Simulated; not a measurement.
# Residual resistivity of an alloy: Mo(100) with 4 layers of random Mo-Ta, 2x2

Aim: the residual resistivity of a random alloy, from Mo(100) with 4 layers of random Mo-Ta, 2x2 and longer regions.

Program: an electronic-structure code. Level of theory: plane-wave DFT, PBE, PAW files; ballistic transport by layer matching (Landauer), zero bias; PAW set soft_1. Results are calculated unless marked as measured.

Most raw output is cut from this account.

**1. Starting point**

The cell holds 56 atoms: 52 Mo and 4 Ta. Its edges and angles: a = 6.294 Å, b = 6.294 Å, c = 22.029 Å, α = 90.0°, β = 90.0°, γ = 90.0°. It derives from Mo. Regions: lead, 40 atoms (40 Mo); scattering region, 16 atoms (4 Ta and 12 Mo). The structure is stacked along c, and the current runs across the ab planes.

**2. With 4 alloy layers**

In 4 layers a share of 0.25 of the sites is given to Ta at random. The layers about the cell's end stay perfect and serve as the lead. Disorder leaves little or no symmetry, which makes such runs dear. Energies from -0.05 to 0.05 eV in steps of 0.05 eV are too few for the program's thermal sum, so it prints no conductance; for a metal the transmission near the Fermi level serves, at a fraction of the cost.

input.yaml

```yaml
crystal:
  lattice:
    - [6.294, 0.0, 0.0]
    - [0.0, 6.294, 0.0]
    - [0.0, 0.0, 22.029]
  atoms:
    - { symbol: Mo, position: [0.0, 0.0, 0.0357142857] }
    - { symbol: Mo, position: [0.0, 0.5, 0.0357142857] }
    - { symbol: Mo, position: [0.5, 0.0, 0.0357142857] }
    - { symbol: Mo, position: [0.5, 0.5, 0.0357142857] }
    - { symbol: Mo, position: [0.25, 0.25, 0.1071428571] }
    - { symbol: Mo, position: [0.25, 0.75, 0.1071428571] }
    - { symbol: Mo, position: [0.75, 0.25, 0.1071428571] }
    - { symbol: Mo, position: [0.75, 0.75, 0.1071428571] }
[... 44 atom lines left out ...]
    - { symbol: Mo, position: [0.25, 0.25, 0.9642857143] }
    - { symbol: Mo, position: [0.25, 0.75, 0.9642857143] }
    - { symbol: Mo, position: [0.75, 0.25, 0.9642857143] }
    - { symbol: Mo, position: [0.75, 0.75, 0.9642857143] }
kpoints:
  mp_grid: { grid: [4, 4, 1] }
hamiltonian:
  xc: pbe
  pseudopotentials: { kind: paw, paw: { folder: soft_1 } }
scf:
  occupations: { method: fermi_dirac, width: 0.1 }
output:
  transmission: { leads: [[0, 4]], kmesh: [8, 8], e_range: [-0.05, 0.05], de: 0.05 }
  write_potential: true
  write_density: true
  volumetric_format: npy
```

On the command line:

```console
> dft run input.yaml --threads 4 --pin off --max-ram 15360MiB --backend cpu --events-out ev --progress --plain --runs-dir out
```

The job ended after 4.4 min (4 threads of AMD EPYC 9R14 (Zen 4), shared host; peak memory 7.4 GiB; 17 min of CPU time).

Numbers from this step:

- free energy: -297449.6833 eV
- energy at zero smearing: -297449.0989 eV
- Fermi energy: 21.24 eV
- cell area: 39.61 Å²
- transmission per spin nearest the Fermi level: 5.127
- open channels per spin nearest the Fermi level: 6.781
- step of the lead's potential: 6.9 meV

Per spin. The transmission, zone mean by energy, zero at the Fermi level:

| energy (eV) | transmission, zone mean |
| --- | --- |
| -0.0500 | 5.06 |
| 0.0000 | 5.13 |
| 0.0500 | 5.21 |

Per spin. Open channels, zone mean, lead against energy, zero at the Fermi level:

| energy (eV) | open channels, zone mean, lead |
| --- | --- |
| -0.0500 | 6.59 |
| 0.0000 | 6.78 |
| 0.0500 | 6.91 |

Transmission over k1 and k2. At 0.0000 eV from the Fermi level.

Ten even steps from '0' (0.0) to '9' (12.3):
```
00134310
11168611
23699963
24899984
23699963
11168611
00134310
00122210
```
Columns: k1 (b1) from -0.5 to 0.375; rows upwards: k2 (b2) from -0.5 to 0.375.

Open channels over k1 and k2. At 0.0000 eV from the Fermi level.

Values, 8 rows by 8 columns:
```
 0.0  1.0  2.0  5.0  7.0  5.0  2.0  1.0
 4.0  2.0  6.0 12.0 15.0 12.0  6.0  2.0
 4.0  5.0 12.0 14.0 14.0 14.0 12.0  5.0
 4.0  7.0 15.0 14.0 14.0 14.0 15.0  7.0
 4.0  5.0 12.0 14.0 14.0 14.0 12.0  5.0
 4.0  2.0  6.0 12.0 15.0 12.0  6.0  2.0
 0.0  1.0  2.0  5.0  7.0  5.0  2.0  1.0
 0.0  0.0  4.0  4.0  4.0  4.0  4.0  0.0
```
Columns: k1 (b1) from -0.5 to 0.375; rows upwards: k2 (b2) from -0.5 to 0.375.

Over the solved energies the transmission per spin lies between 5.06 and 5.21, out of 6.76 channels of the lead on average (up to 6.91).

**3. With 8 alloy layers**

In 8 layers a share of 0.25 of the sites is given to Ta at random. A fresh draw is used; the growth of the resistance with length is what counts.

System of this step: Mo(100) with 8 layers of random Mo-Ta, 2x2. The cell holds 72 atoms: 64 Mo and 8 Ta. Cell: a = 6.294 Å, b = 6.294 Å, c = 28.323 Å, α = 90.0°, β = 90.0°, γ = 90.0°. It derives from Mo. Regions: lead, 40 atoms (40 Mo); scattering region, 32 atoms (24 Mo and 8 Ta). The structure is stacked along c, and the current runs across the ab planes.

input.yaml

```yaml
crystal:
  lattice:
    - [6.294, 0.0, 0.0]
    - [0.0, 6.294, 0.0]
    - [0.0, 0.0, 28.323]
  atoms:
    - { symbol: Mo, position: [0.0, 0.0, 0.0277777778] }
    - { symbol: Mo, position: [0.0, 0.5, 0.0277777778] }
    - { symbol: Mo, position: [0.5, 0.0, 0.0277777778] }
    - { symbol: Mo, position: [0.5, 0.5, 0.0277777778] }
    - { symbol: Mo, position: [0.25, 0.25, 0.0833333333] }
    - { symbol: Mo, position: [0.25, 0.75, 0.0833333333] }
    - { symbol: Mo, position: [0.75, 0.25, 0.0833333333] }
    - { symbol: Mo, position: [0.75, 0.75, 0.0833333333] }
[... 60 atom lines left out ...]
    - { symbol: Mo, position: [0.25, 0.25, 0.9722222222] }
    - { symbol: Mo, position: [0.25, 0.75, 0.9722222222] }
    - { symbol: Mo, position: [0.75, 0.25, 0.9722222222] }
    - { symbol: Mo, position: [0.75, 0.75, 0.9722222222] }
kpoints:
  mp_grid: { grid: [4, 4, 1] }
hamiltonian:
  xc: pbe
  pseudopotentials: { kind: paw, paw: { folder: soft_1 } }
scf:
  occupations: { method: fermi_dirac, width: 0.1 }
output:
  transmission: { leads: [[0, 4]], kmesh: [8, 8], e_range: [-0.05, 0.05], de: 0.05 }
  write_potential: true
  write_density: true
  volumetric_format: npy
```

Run time: 9.9 min. Hardware: 4 threads; peak memory 8.1 GiB.

Numbers from this step:

```yaml
free_energy: -396655.7485 eV
energy_at_zero_smearing: -396654.9262 eV
fermi_energy: 21.18 eV
transmission_per_spin_nearest_the_fermi_level: 4.402
open_channels_per_spin_nearest_the_fermi_level: 6.594
step_of_the_lead_s_potential: 3.7 meV
```

Per spin. The transmission, zone mean by energy, zero at the Fermi level:

| energy (eV) | transmission, zone mean |
| --- | --- |
| -0.0500 | 4.45 |
| 0.0000 | 4.40 |
| 0.0500 | 4.29 |

Over the solved energies the transmission per spin lies between 4.29 and 4.45, out of 6.68 channels of the lead on average (up to 6.78).

**4. With 12 alloy layers**

In 12 layers a share of 0.25 of the sites is given to Ta at random. A fresh draw is used; the growth of the resistance with length is what counts.

System of this step: Mo(100) with 12 layers of random Mo-Ta, 2x2. The cell holds 88 atoms: 76 Mo and 12 Ta. Its edges and angles: a = 6.294 Å, b = 6.294 Å, c = 34.617 Å, α = 90.0°, β = 90.0°, γ = 90.0°. It derives from Mo. Regions: lead, 40 atoms (40 Mo); scattering region, 48 atoms (36 Mo and 12 Ta). The structure is stacked along c, and the current runs across the ab planes.

input.yaml

```yaml
crystal:
  lattice:
    - [6.294, 0.0, 0.0]
    - [0.0, 6.294, 0.0]
    - [0.0, 0.0, 34.617]
  atoms:
    - { symbol: Mo, position: [0.0, 0.0, 0.0227272727] }
    - { symbol: Mo, position: [0.0, 0.5, 0.0227272727] }
    - { symbol: Mo, position: [0.5, 0.0, 0.0227272727] }
    - { symbol: Mo, position: [0.5, 0.5, 0.0227272727] }
    - { symbol: Mo, position: [0.25, 0.25, 0.0681818182] }
    - { symbol: Mo, position: [0.25, 0.75, 0.0681818182] }
    - { symbol: Mo, position: [0.75, 0.25, 0.0681818182] }
    - { symbol: Mo, position: [0.75, 0.75, 0.0681818182] }
[... 76 atom lines left out ...]
    - { symbol: Mo, position: [0.25, 0.25, 0.9772727273] }
    - { symbol: Mo, position: [0.25, 0.75, 0.9772727273] }
    - { symbol: Mo, position: [0.75, 0.25, 0.9772727273] }
    - { symbol: Mo, position: [0.75, 0.75, 0.9772727273] }
kpoints:
  mp_grid: { grid: [4, 4, 1] }
hamiltonian:
  xc: pbe
  pseudopotentials: { kind: paw, paw: { folder: soft_1 } }
scf:
  occupations: { method: fermi_dirac, width: 0.1 }
output:
  transmission: { leads: [[0, 4]], kmesh: [8, 8], e_range: [-0.05, 0.05], de: 0.05 }
  write_potential: true
  write_density: true
  volumetric_format: npy
```

The job ended after 15 min (4 threads; peak memory 8.2 GiB).

This step gave:

```yaml
free_energy: -495861.9973 eV
energy_at_zero_smearing: -495861.0037 eV
fermi_energy: 21.22 eV
transmission_per_spin_nearest_the_fermi_level: 4.243
step_of_the_lead_s_potential: 4.8 meV
```

Per spin. The transmission, zone mean by energy, zero at the Fermi level:

| energy (eV) | transmission, zone mean |
| --- | --- |
| -0.0500 | 4.26 |
| 0.0000 | 4.24 |
| 0.0500 | 4.26 |

Over the solved energies the transmission per spin lies between 4.24 and 4.26, out of 6.68 channels of the lead on average (up to 6.84).

**5. Resistance against length**

This step: plane-wave DFT, PBE, PAW files; ballistic transport by layer matching (Landauer), zero bias; residual resistivity from the slope of the area resistance, atoms on the host's lattice; PAW set soft_1.

This step gave:

* resistivity: 15.61 µΩ cm
* intercept: 0.1627 fΩ m²
* scatter about the fit: 0.02952 fΩ m²

Resistance, by row:

| run | length (Å) | T | channels N | RA (fΩ m²) |
| --- | --- | --- | --- | --- |
| n4 | 6.294 | 5.132 | 6.76 | 0.24 |
| n8 | 12.59 | 4.383 | 6.677 | 0.4009 |
| n12 | 18.88 | 4.253 | 6.677 | 0.4365 |

Area resistance against length of the alloy:

| length of the alloy (Å) | area resistance (fΩ m²) |
| --- | --- |
| 6.29 | 0.240 |
| 12.59 | 0.401 |
| 18.88 | 0.436 |

The area resistance goes from 0.24 to 0.44 fΩ m² between 6.3 and 18.9 Å, a slope of 16 µΩ cm.

By hand from the end points: (0.4365 − 0.2400) fΩ m² / (18.88 − 6.29) Å = 16 µΩ cm, since 1 fΩ m² per Å is 1000 µΩ cm.

**6. Summary of results**

* resistivity from the slope: 15.6 µΩ cm
* area resistance over 6.29 Å: 0.240 fΩ m²
* area resistance over 12.6 Å: 0.401 fΩ m²
* area resistance over 18.9 Å: 0.436 fΩ m²

**Reading.** The slope gives 16 µΩ cm. The points scatter by 0.030 fΩ m² about the line, with one random draw a length in a 2x2 cell, so the slope is a rough value. The lead's own channel count moves between the runs (6.76, 6.68 and 6.68), which shifts RA and the slope too. Read with a model of isotropic scattering on a spherical Fermi surface and the lead's 1.3×10¹⁵ S/m², this slope means a mean free path near 39 Å; over these lengths the model's slope is 1.08 times its bulk resistivity, which would be 14 µΩ cm. The atoms sit on the host's lattice, so scattering by size misfit is left out. Spin-orbit coupling is left out, which matters for Ta.

[Logs are printed without paths, hosts, clocks, repeated set-up lines and the standing remarks that a program may print on its own settings, such as how far it seeks lower states.]

[Hosts, paths, dates, database ids (printed as entryN), source tags and the programs' standing remarks are cut or masked in the printed files.]
